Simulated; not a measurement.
# A ladder of settings on twisted Zr2CO2 MXene alternating trilayer, 21.79° (105 atoms)

Aim: see how far forces, energy and gap of twisted Zr2CO2 MXene alternating trilayer, 21.79° (105 atoms) move when the settings change, and what each change costs. A setting counts as converged where the r.m.s. difference of forces stays under 1 % of the r.m.s. force.

Calculated with an electronic-structure code; Kohn-Sham DFT, PBE+D3(BJ), PAW (set soft_2), plane waves.

## Step 1: Starting point

The cell holds 105 atoms: 21 C, 42 Zr and 42 O. Cell: a = 8.757 Å, b = 8.757 Å, c = 31.490 Å, α = 90.0°, β = 90.0°, γ = 120.0°. It derives from Zr2CO2 (Zr2CO2 MXene). Zr2CO2 MXene (a = 3.31 Å) under Zr2CO2 MXene (a = 3.31 Å), alternating trilayer, commensurate cell of 7 unit cells a layer, twist 21.79 deg; facing planes 2.88, 2.81 Å apart; 12 Å of vacuum; layers as built, displaced by a Gaussian of 0.01 Å. Regions: layer 1, 35 atoms (7 C, 14 Zr and 14 O); layer 2, 35 atoms (7 C, 14 Zr and 14 O); layer 3, 35 atoms (7 C, 14 Zr and 14 O). Vacuum lies along c.

What the set-up can't give: Beside vacuum, support functions can miss their usual error bounds without a warning.

## Step 2: Plane-wave single point

The first run fixes the reference, at a cutoff of 420 eV.

File input.yaml:

```yaml
crystal:
  lattice:
    - [8.7574, 0.0, 0.0]
    - [-4.3787, 7.58413, 0.0]
    - [0.0, 0.0, 31.49]
  atoms:
    - { symbol: C, position: [0.00243, 0.00203, 0.26358] }
    - { symbol: Zr, position: [0.19067, 0.23795, 0.30723] }
    - { symbol: Zr, position: [0.23901, 0.04589, 0.22003] }
    - { symbol: O, position: [0.23767, 0.04808, 0.33654] }
    - { symbol: O, position: [0.18989, 0.23845, 0.1908] }
    - { symbol: C, position: [0.14328, 0.43082, 0.26311] }
    - { symbol: Zr, position: [0.33617, 0.66915, 0.30669] }
    - { symbol: Zr, position: [0.38124, 0.47694, 0.22023] }
    - { symbol: O, position: [0.38038, 0.47656, 0.33703] }
    - { symbol: O, position: [0.33614, 0.66702, 0.19015] }
    - { symbol: C, position: [0.2839, 0.85571, 0.26396] }
    - { symbol: Zr, position: [0.47342, 0.09389, 0.30735] }
    - { symbol: Zr, position: [0.52552, 0.90652, 0.22032] }
    - { symbol: O, position: [0.52453, 0.90575, 0.33663] }
    - { symbol: O, position: [0.47542, 0.09577, 0.1907] }
    - { symbol: C, position: [0.42715, 0.28788, 0.26299] }
    - { symbol: Zr, position: [0.61772, 0.52111, 0.3069] }
    - { symbol: Zr, position: [0.6677, 0.33418, 0.22002] }
    - { symbol: O, position: [0.66599, 0.33427, 0.3367] }
    - { symbol: O, position: [0.6193, 0.52615, 0.18973] }
    - { symbol: C, position: [0.57041, 0.71624, 0.26329] }
    - { symbol: Zr, position: [0.76124, 0.95328, 0.30758] }
    - { symbol: Zr, position: [0.81038, 0.76236, 0.21978] }
    - { symbol: O, position: [0.81131, 0.76484, 0.33631] }
    - { symbol: O, position: [0.76328, 0.95275, 0.19024] }
    - { symbol: C, position: [0.71172, 0.14182, 0.26405] }
    - { symbol: Zr, position: [0.90352, 0.37924, 0.30737] }
    - { symbol: Zr, position: [0.95235, 0.19145, 0.21979] }
    - { symbol: O, position: [0.95133, 0.19102, 0.33593] }
    - { symbol: O, position: [0.90499, 0.38033, 0.19053] }
    - { symbol: C, position: [0.85577, 0.57076, 0.26424] }
    - { symbol: Zr, position: [0.04749, 0.80711, 0.30747] }
    - { symbol: Zr, position: [0.09628, 0.6202, 0.22033] }
    - { symbol: O, position: [0.0951, 0.62063, 0.33683] }
    - { symbol: O, position: [0.04845, 0.81056, 0.19061] }
    - { symbol: C, position: [0.80003, 0.04067, 0.50152] }
    - { symbol: Zr, position: [0.03805, 0.23344, 0.54463] }
    - { symbol: Zr, position: [0.98756, 0.99283, 0.45747] }
    - { symbol: O, position: [0.98974, 0.99439, 0.5739] }
    - { symbol: O, position: [0.03819, 0.23254, 0.42782] }
    - { symbol: C, position: [0.65618, 0.32679, 0.50075] }
    - { symbol: Zr, position: [0.89555, 0.51701, 0.5449] }
    - { symbol: Zr, position: [0.84898, 0.27935, 0.45766] }
    - { symbol: O, position: [0.84601, 0.27901, 0.5748] }
    - { symbol: O, position: [0.89562, 0.5188, 0.42828] }
    - { symbol: C, position: [0.94309, 0.75463, 0.50124] }
    - { symbol: Zr, position: [0.18056, 0.94594, 0.54422] }
    - { symbol: Zr, position: [0.13477, 0.70917, 0.45784] }
    - { symbol: O, position: [0.13651, 0.70976, 0.57422] }
    - { symbol: O, position: [0.17885, 0.9431, 0.42801] }
    - { symbol: C, position: [0.229, 0.1833, 0.50124] }
    - { symbol: Zr, position: [0.46652, 0.37396, 0.54403] }
    - { symbol: Zr, position: [0.41565, 0.1343, 0.45752] }
    - { symbol: O, position: [0.41683, 0.1336, 0.5741] }
    - { symbol: O, position: [0.46518, 0.37315, 0.42797] }
    - { symbol: C, position: [0.08323, 0.46815, 0.50124] }
    - { symbol: Zr, position: [0.322, 0.66185, 0.5443] }
    - { symbol: Zr, position: [0.27485, 0.4218, 0.45726] }
    - { symbol: O, position: [0.27845, 0.42344, 0.57449] }
    - { symbol: O, position: [0.32132, 0.65983, 0.42815] }
    - { symbol: C, position: [0.37154, 0.89775, 0.50121] }
    - { symbol: Zr, position: [0.60948, 0.08671, 0.54482] }
    - { symbol: Zr, position: [0.56099, 0.85034, 0.45783] }
    - { symbol: O, position: [0.56028, 0.84773, 0.57412] }
    - { symbol: O, position: [0.60929, 0.08706, 0.42806] }
    - { symbol: C, position: [0.51538, 0.61353, 0.50081] }
    - { symbol: Zr, position: [0.75235, 0.80055, 0.54413] }
    - { symbol: Zr, position: [0.70579, 0.56491, 0.45805] }
    - { symbol: O, position: [0.70533, 0.56372, 0.5744] }
    - { symbol: O, position: [0.75125, 0.80292, 0.42777] }
    - { symbol: C, position: [0.00192, 0.0008, 0.73628] }
    - { symbol: Zr, position: [0.18852, 0.23731, 0.7797] }
    - { symbol: Zr, position: [0.23938, 0.04842, 0.69305] }
    - { symbol: O, position: [0.23888, 0.04797, 0.80975] }
    - { symbol: O, position: [0.18915, 0.23744, 0.66321] }
    - { symbol: C, position: [0.14205, 0.42821, 0.73561] }
    - { symbol: Zr, position: [0.33428, 0.66756, 0.7799] }
    - { symbol: Zr, position: [0.38059, 0.47679, 0.69255] }
    [... 21 atom lines left out ...]
    - { symbol: O, position: [0.90427, 0.38148, 0.66374] }
    - { symbol: C, position: [0.85953, 0.57138, 0.73677] }
    - { symbol: Zr, position: [0.04624, 0.80932, 0.78014] }
    - { symbol: Zr, position: [0.09573, 0.61811, 0.69297] }
    - { symbol: O, position: [0.09531, 0.61879, 0.81012] }
    - { symbol: O, position: [0.04786, 0.80921, 0.66348] }
kpoints:
  mp_grid: { grid: [3, 3, 1] }
hamiltonian:
  xc: pbe
  dispersion: d3bj
scf:
  occupations: { method: gaussian, width: 0.025 }
output:
  forces: true
  populations: true
  dos:
    method: { smearing: { sigma: 0.08 } }
    de: 0.1
    projected:
      site_lists:
        C: [C]
        O: [O]
        Zr: [Zr]
        layer_1: [0, 1, 2, 3, 4, 5, 6, 7, 8, 9, 10, 11, 12, 13, 14, 15, 16, 17, 18, 19, 20, 21, 22, 23, 24, 25, 26, 27, 28, 29, 30, 31, 32, 33, 34]
        layer_2: [35, 36, 37, 38, 39, 40, 41, 42, 43, 44, 45, 46, 47, 48, 49, 50, 51, 52, 53, 54, 55, 56, 57, 58, 59, 60, 61, 62, 63, 64, 65, 66, 67, 68, 69]
        layer_3: [70, 71, 72, 73, 74, 75, 76, 77, 78, 79, 80, 81, 82, 83, 84, 85, 86, 87, 88, 89, 90, 91, 92, 93, 94, 95, 96, 97, 98, 99, 100, 101, 102, 103, 104]
  eigenvalues: true
  write_density: true
  write_potential: true
  volumetric_format: npy
  elf: true
```

Started as:

```
dft run input.yaml --threads 4 --pin off --max-ram 8192MiB --backend cpu --events-out ev --progress --plain --runs-dir out
```

Numbers of over 12 decimals in the logs are rounded to 6 here.

The log of the run:

```text
Engine: dft, aarch64-unknown-linux-gnu
Pseudopotentials: kind: paw
Pseudopotential: C, paw, valence charge 4, recommended cutoff 420 eV (normal), C.paw
Pseudopotential: Zr, paw, valence charge 12, recommended cutoff 420 eV (normal), Zr.paw
Pseudopotential: O, paw, valence charge 6, recommended cutoff 420 eV (normal), O.paw
[... 5 lines on functional and potentials left out ...]
Crystal: 105 atoms, lattice volume = 2091.480 Å³
Basis set: ecut = 420 eV, 40995 PW (Γ), exchange–correlation on 120×120×432 points (8 copies of the dense FFT grid, shifted against one another)
Bands: 525, of which v1, the nominal top of the filled ones, is band 420 counted from 1 (419 counted from 0)
Symmetry: 1 space group operations
Space group: P1 (ITA 1), of the structure as read, at distance tolerance 1.3e-4 Å
k-points: 5 of 9 (time reversal used)
[... 7 lines on functional and potentials left out ...]
Initial density: superposition of atomic densities (neutral atoms: chi_scale 0, normalization atom), corrected by the library's trained network
Initial wavefunctions: pseudopotential atomic-orbital guess
Functional: x = pbe(κ = 0.804, μ = 0.219515), c = pbe(β = 0.066725)
SCF iter   1: F=—  HF=-204977.593381 eV  |F-HF|=—  |Δ(HF+E_count)|=         —  Δρ=4.95e-3  dr2=8.73e-1  ethr=1.77e-3  ⟨swp⟩=6.6  Hψ=10910  notcnv=0  defer=335
preconditioner: auto → Resta (q_TF=auto, 2.343 Å⁻¹)  ε∞=2.9  [insulator: Δε(μ)=1.147 eV  Ē_g=16.324 eV  σ=0.025 eV  W_gap=1.00  n_scr=472 (ndim 8)  ℏωp=22.3 eV  f_vac=0.337  D(μ)=0.00/eV (n_scr^D=0)  ε∞_Penn≈2.9  vacuum switching on, ρ_ref=1.9e-2 e/Å³]
SCF iter   2: F=—  HF=-204977.482359 eV  |F-HF|=—  |Δ(HF+E_count)|=   1.11e-1  Δρ=2.74e-3  dr2=2.43e-1  ethr=1.04e-4  ⟨swp⟩=2.0  Hψ=4130  notcnv=0  defer=465
SCF iter   3: F=—  HF=-204977.456154 eV  |F-HF|=—  |Δ(HF+E_count)|=   2.62e-2  Δρ=1.33e-3  dr2=5.08e-2  ethr=2.89e-5  ⟨swp⟩=2.0  Hψ=3260  notcnv=0  defer=465
SCF iter   4: F=—  HF=-204977.458264 eV  |F-HF|=—  |Δ(HF+E_count)|=   2.11e-3  Δρ=8.43e-4  dr2=3.70e-2  ethr=6.05e-6  ⟨swp⟩=2.6  Hψ=3329  notcnv=0  defer=465
SCF iter   5: F=—  HF=-204977.456875 eV  |F-HF|=—  |Δ(HF+E_count)|=   1.39e-3  Δρ=2.09e-4  dr2=9.40e-4  ethr=4.41e-6  ⟨swp⟩=2.2  Hψ=3073  notcnv=0  defer=465
SCF iter   6: F=—  HF=-204977.456868 eV  |F-HF|=—  |Δ(HF+E_count)|=   6.91e-6  Δρ=1.00e-4  dr2=1.25e-4  ethr=1.12e-7  ⟨swp⟩=3.2  Hψ=4388  notcnv=0  defer=465
SCF iter   7: F=—  HF=-204977.456938 eV  |F-HF|=—  |Δ(HF+E_count)|=   7.00e-5  Δρ=2.82e-5  dr2=1.96e-5  ethr=1.49e-8  ⟨swp⟩=2.0  Hψ=4049  notcnv=0  defer=465
SCF iter   8: F=—  HF=-204977.459994 eV  |F-HF|=—  |Δ(HF+E_count)|=   3.06e-3  Δρ=1.28e-5  dr2=6.96e-6  ethr=2.33e-9  ⟨swp⟩=2.0  Hψ=3861  notcnv=0  defer=465
SCF iter   9: F=—  HF=-204977.459995 eV  |F-HF|=—  |Δ(HF+E_count)|=   1.32e-8  Δρ=5.55e-6  dr2=1.65e-6  ethr=8.29e-10  ⟨swp⟩=2.8  Hψ=3203  notcnv=0  defer=465
SCF iter  10: F=—  HF=-204977.459995 eV  |F-HF|=—  |Δ(HF+E_count)|=   1.09e-7  Δρ=3.79e-6  dr2=3.81e-7  ethr=1.96e-10  ⟨swp⟩=2.4  Hψ=3417  notcnv=0  defer=465
SCF iter  11: F=-204977.459995 eV  HF=-204977.459995 eV  |F-HF|=1.37e-9  |Δ(HF+E_count)|=   8.50e-9  Δρ=1.25e-6  dr2=3.98e-8  ethr=1.19e-11  ⟨swp⟩=21.4  Hψ=23109  notcnv=0
SCF 1 converged in 11 iterations: F = -204977.459995 eV  dr2 = 3.98e-8
  greatest PAW one-centre occupation: 0.995 electrons in one spin orbital (limit 2), on the Zr atom at site 47 (counted from 0), in its partial waves of l = 0
WARN: The output density's exchange-correlation potential varies sharply where the density is thin. Do not read a vacuum level from v_tot or v_xc, or from such a field of the output density. On a cell that repeats whose density bears no net charge and no dipole along the vacuum's axis use v_es (v_loc + v_h of the components); [...]
SCF converged after 11 iterations
the last check of whether an eigenvalue changes by more than its tolerance under the output density was not made (no_room)
Free energy (F): -204977.459995 eV
Harris-Foulkes:  -204977.459995 eV  (|F-HF|=1.37e-9)
Internal energy: -204977.459995 eV  (E = F + TS)
E sigma→0 (E₀):  -204977.459995 eV
Fermi energy:    6.507859 eV
--- Per-component energies (eV) ---
  E_band       = -8913.523999
  E_kinetic    = 23271.641031
  E_local      = -523596.948543  (includes V_loc(G=0)·N_el)
  E_nonlocal   = 5786.475476
  E_hartree    = 251938.249689
  E_xc         = -10971.703978
  E_vxc        = -13318.141060  (∫ρ·V_xc dr)
  E_paw        = -132729.202216  (= ΣΔE_a)
  E_vpaw       = -4933.137502  (= ΣTr[D̂ρ^β])
  E_aug_tail   = 0.103791  (compensation charges beyond the density's cutoff)
  E_ewald      = 181349.784588
  E_disp       = -25.859834  (pairwise vdW)
  E_smearing   = -0.000000  (= −TS)
  E_closure    = 0.000000  (closes the sum)
  Σ components = -204977.459995   (vs F -204977.459995, Δ=0.00e0)
--- Forces (eV/Å), atoms counted from 1 ---
  atom   1  C     -0.18212797    -0.14058661     0.00856622
  atom   2  Zr    -0.08363743     0.04637745     0.37648928
  atom   3  Zr    -0.50916851     0.34130715    -0.52726648
  atom   4  O      0.05911105     0.08762047    -0.11434561
  atom   5  O      0.03225353    -0.03913463     0.13407362
  atom   6  C     -0.04752388    -0.08295302     0.24266312
  atom   7  Zr    -0.14775074    -0.42499160     0.84146679
  atom   8  Zr    -0.05409896    -0.01763302    -0.87140923
  atom   9  O      0.00957276     0.00783426    -0.29990433
  atom  10  O     -0.32953049     0.14994779     0.31210842
  atom  11  C      0.15089364     0.20305343    -0.13707199
  atom  12  Zr     0.20428278     0.20080532     0.55470105
  atom  13  Zr     0.09416783    -0.24409712    -0.75628209
  atom  14  O     -0.10855045    -0.01220771    -0.04273081
[...]
atom 104  O      0.04760410     0.00430362    -0.39338270
  atom 105  O      0.01995841     0.09616906     0.24291776
  max |Σ_I F_I| component: 1.59e-5 eV/Å
--- Band table (eV; the first three rows and the last of 5) ---
  k-point 0: bands = ["-42.7371", "-42.6964", "-42.6832", "-42.6718", [... 509 levels ...], "10.4152", "10.4354", "10.4408", "10.4544", "10.4599", "10.4629", "10.4639", "10.4718", "10.4847", "10.4889", "10.4940", "10.5058"]
[...]
--- Löwdin populations: 105 sites ---
  site symbol       q [e]
     0      C      4.9055
     1     Zr     10.8434
     2     Zr     10.8335
[...]
104      O      6.6342
  spilling = 0.003956 (of n_electrons = 840.000000)
```

The job ended after 13 min (4 threads of Arm Neoverse V1, shared host; peak memory 6.7 GiB; 50 min of CPU time).

Reading the cycles: dr2 is the Hartree energy of the density residual (eV), the measure of convergence; HF is the Harris–Foulkes estimate of the energy, which meets the free energy F at convergence.

The program notes that it cut back its work space to fit the memory limit and the exchange-correlation potential is rough where the density is thin.

The run gave:

```yaml
free_energy: -204977.4600 eV
free_energy_per_atom: -1952.1663 eV/atom
scf_cycles: 11
r_m_s_force_component: 0.3237 eV/Å
longest_force: 1.154 eV/Å
fermi_energy: 6.508 eV
spacing_of_highest_filled_and_lowest_empty_level: 1.012 eV
potential_in_mid_vacuum_over_the_fermi_level: 5.12 eV
potential_4p5_a_over_the_upper_face: 5.123 eV
potential_4p5_a_under_the_lower_face: 5.116 eV
spilling_of_the_projection: 0.003956
```

The r.m.s. force component of 0.32 eV/Å sets the scale for the differences below.

## Step 3: Cutoff 300 eV

The basis is cut, and this run measures the price in accuracy. It goes from 420 to 300 eV.

Edit input.yaml of step 2 so:

```diff
@@ -16,5 +16,5 @@
   forces: true
-  populations: true
+  populations: intrinsic
   dos:
-    method: { smearing: { sigma: 0.08 } }
+    method: { smearing: { sigma: 0.15 } }
     de: 0.1
@@ -29,5 +29,3 @@
   eigenvalues: true
-  write_density: true
-  write_potential: true
-  volumetric_format: npy
-  elf: true
+basis:
+  ecutwfc: "300 eV"
```

The log of the run:

```text
Warning: basis.ecutwfc = 300 eV is below the records' recommended 420 eV, and the density's cutoff is lower with it unless basis.ecutrho_ratio is high enough to keep the records' density cutoff: compare with a run at a higher cutoff
[...]
Crystal: 105 atoms, lattice volume = 2091.480 Å³
Basis set: ecut = 300 eV, 24725 PW (Γ), exchange–correlation on 100×100×360 points (8 copies of the dense FFT grid, shifted against one another)
Bands: 525, of which v1, the nominal top of the filled ones, is band 420 counted from 1 (419 counted from 0)
Symmetry: 1 space group operations
[...]
k-points: 5 of 9 (time reversal used)
[...]
SCF iter   1: F=—  HF=-204953.820519 eV  |F-HF|=—  |Δ(HF+E_count)|=         —  Δρ=1.37e-2  dr2=1.95e0  ethr=1.77e-3  ⟨swp⟩=5.2  Hψ=9540  notcnv=0  defer=349
[...]
SCF iter  11: F=-204953.777670 eV  HF=-204953.777670 eV  |F-HF|=3.35e-9  |Δ(HF+E_count)|=   2.52e-8  Δρ=1.43e-6  dr2=4.36e-8  ethr=1.19e-11  ⟨swp⟩=14.6  Hψ=13184  notcnv=0
SCF 1 converged in 11 iterations: F = -204953.777670 eV  dr2 = 4.36e-8
[...]
SCF converged after 11 iterations
Free energy (F): -204953.777670 eV
[...]
Internal energy: -204953.777670 eV  (E = F + TS)
E sigma→0 (E₀):  -204953.777670 eV
Fermi energy:    6.509458 eV
[...]
--- Forces (eV/Å), atoms counted from 1 ---
  atom   1  C     -0.18640239    -0.14559298     0.01167592
  atom   2  Zr    -0.08132235     0.04332104     0.43742749
  atom   3  Zr    -0.48984742     0.32483172    -0.59236250
  atom   4  O      0.06699069     0.10404737    -0.08011086
  atom   5  O      0.01869111    -0.03263045     0.08621104
  atom   6  C     -0.04744336    -0.08743588     0.25061255
  atom   7  Zr    -0.13364062    -0.41648008     0.89318826
  atom   8  Zr    -0.06224308    -0.01170331    -0.93067610
  atom   9  O      0.00665162     0.00720473    -0.23443648
  atom  10  O     -0.31607426     0.14155096     0.25847475
  atom  11  C      0.15338024     0.20582916    -0.13900659
  atom  12  Zr     0.18728846     0.19358197     0.61313464
  atom  13  Zr     0.08871312    -0.23813413    -0.80854871
  atom  14  O     -0.10028976    -0.01342715     0.00270054
[...]
atom 104  O      0.04892385     0.00377251    -0.33774450
  atom 105  O      0.01272345     0.09674855     0.18078792
  max |Σ_I F_I| component: 4.22e-5 eV/Å
--- Band table (eV; the first three rows and the last of 5) ---
[...]
--- intrinsic populations: 105 sites ---
  site symbol       q [e]
     0      C      4.9525
     1     Zr     10.8558
     2     Zr     10.8458
[...]
104      O      6.6785
  spilling = 0.000000 (of n_electrons = 840.000000)
```

Run time: 7.5 min. Hardware: 4 threads; peak memory 6 GiB.

The program notes that the cutoff lies under the one recommended for these potentials.

Forces differ from the reference by 29 meV/Å r.m.s., 9.0 % of their size, far over a tolerance of 1 %; the energy by +226 meV/atom. The setting is coarser than the default on purpose.

## Step 4: Support functions low

The cell is solved in localised support functions.

This step: Kohn-Sham DFT, PBE+D3(BJ), PAW (set soft_2), localised support functions (low).

input.yaml, the sections that differ from step 3:

```yaml
scf:
  occupations: { method: gaussian, width: 0.025 }
  eigensolver: { kind: { support_functions: { accuracy: low } } }
  mixing: { beta: 0.2 }
  max_iter: 150
output:
  forces: true
  eigenvalues: true
# crystal, kpoints, hamiltonian: as in step 3
# basis: removed
```

The log of the run:

```text
Warning: scf.eigensolver.kind.support_functions: disabling space-group detection — the functions' gradient is summed over unrotated k-points, so no spatial operation reduces the k-mesh or symmetrises the density; time reversal is kept, so that k and −k are solved as one point where they differ and the mesh holds both, and exact exchange and, on two spinor components, a DFT+U term hold to it where the run has them: [...]
settings of this run that can trade accuracy for cost: scf.eigensolver.kind.support_functions; scf.eigensolver.kind.support_functions.accuracy: low [...]
[...]
Crystal: 105 atoms, lattice volume = 2091.480 Å³
Basis set: ecut = 420 eV, 40995 PW (Γ), exchange–correlation on 128×128×450 points (8 copies of the dense FFT grid, shifted against one another)
Bands: 504, of which v1, the nominal top of the filled ones, is band 420 counted from 1 (419 counted from 0)
Symmetry: 1 space group operations
k-points: 5 of 9 (time reversal used)
[...]
SCF iter   1: F=—  HF=-205069.833891 eV  |F-HF|=—  |Δ(HF+E_count)|=         —  Δρ=1.47e-1  dr2=5.63e2  ethr=1.00e-1
[...]
SCF iter  15: F=—  HF=-204977.815303 eV  |F-HF|=—  |Δ(HF+E_count)|=   1.73e-3  Δρ=3.73e-5  dr2=2.43e-5  ethr=1.94e-8  κ⁻¹=6.9e-6(r=7)
SCF iter  16: F=-204977.816804 eV  HF=-204977.816798 eV  |F-HF|=6.02e-6  |Δ(HF+E_count)|=   1.50e-3  Δρ=2.02e-5  dr2=9.35e-6  ethr=2.89e-9
SCF 1 converged in 16 iterations: F = -204977.842735 eV  dr2 = 9.35e-6
[...]
SCF converged after 16 iterations
Stability not checked: this state was not tested for a lower state beside it, because the mixer in use, unlike msr1, does not test its closes by its own steps (another_mixer; see scf.mixing.algorithm and scf.lower_state_search)
Free energy (F): -204977.842735 eV
[...]
Internal energy: -204977.842735 eV  (E = F + TS)
E sigma→0 (E₀):  -204977.842735 eV
Fermi energy:    6.508282 eV
[...]
Σ components = -204977.842735   (vs F -204977.842735, Δ=0.00e0)
--- Forces (eV/Å), atoms counted from 1 ---
  atom   1  C     -0.18190778    -0.14036082     0.00884617
  atom   2  Zr    -0.08364006     0.04621107     0.37784152
  atom   3  Zr    -0.50870995     0.34025740    -0.53038870
  atom   4  O      0.05959238     0.08816494    -0.11638276
[...]
atom 105  O      0.01955084     0.09629487     0.24480810
  max |Σ_I F_I| component: 1.71e-3 eV/Å
--- Band table (eV; the first three rows and the last of 5) ---
[...]
```

It took 8.6 min on 4 threads; peak memory 5.8 GiB; 34 min of CPU time.

The program notes that the band table was not solved further than the SCF left it and it switched symmetry off.

Keys that differ from the reference: support_functions.accuracy = "low", scf.max_iter = 150 and scf.mixing.beta = 0.2.

Forces differ from the reference by 1.1 meV/Å r.m.s., 0.34 % of their size, within a tolerance of 1 %; the energy by -3.6 meV/atom. The two runs also began from different starting densities, which bears on cycles and time.

[end of part 1 of 3]

[Logs are printed without paths, hosts, clocks, repeated set-up lines and the standing remarks that a program may print on its own settings, such as how far it seeks lower states.]

[Hosts, paths, dates, database ids (printed as entryN), source tags and the programs' standing remarks are cut or masked in the printed files.]
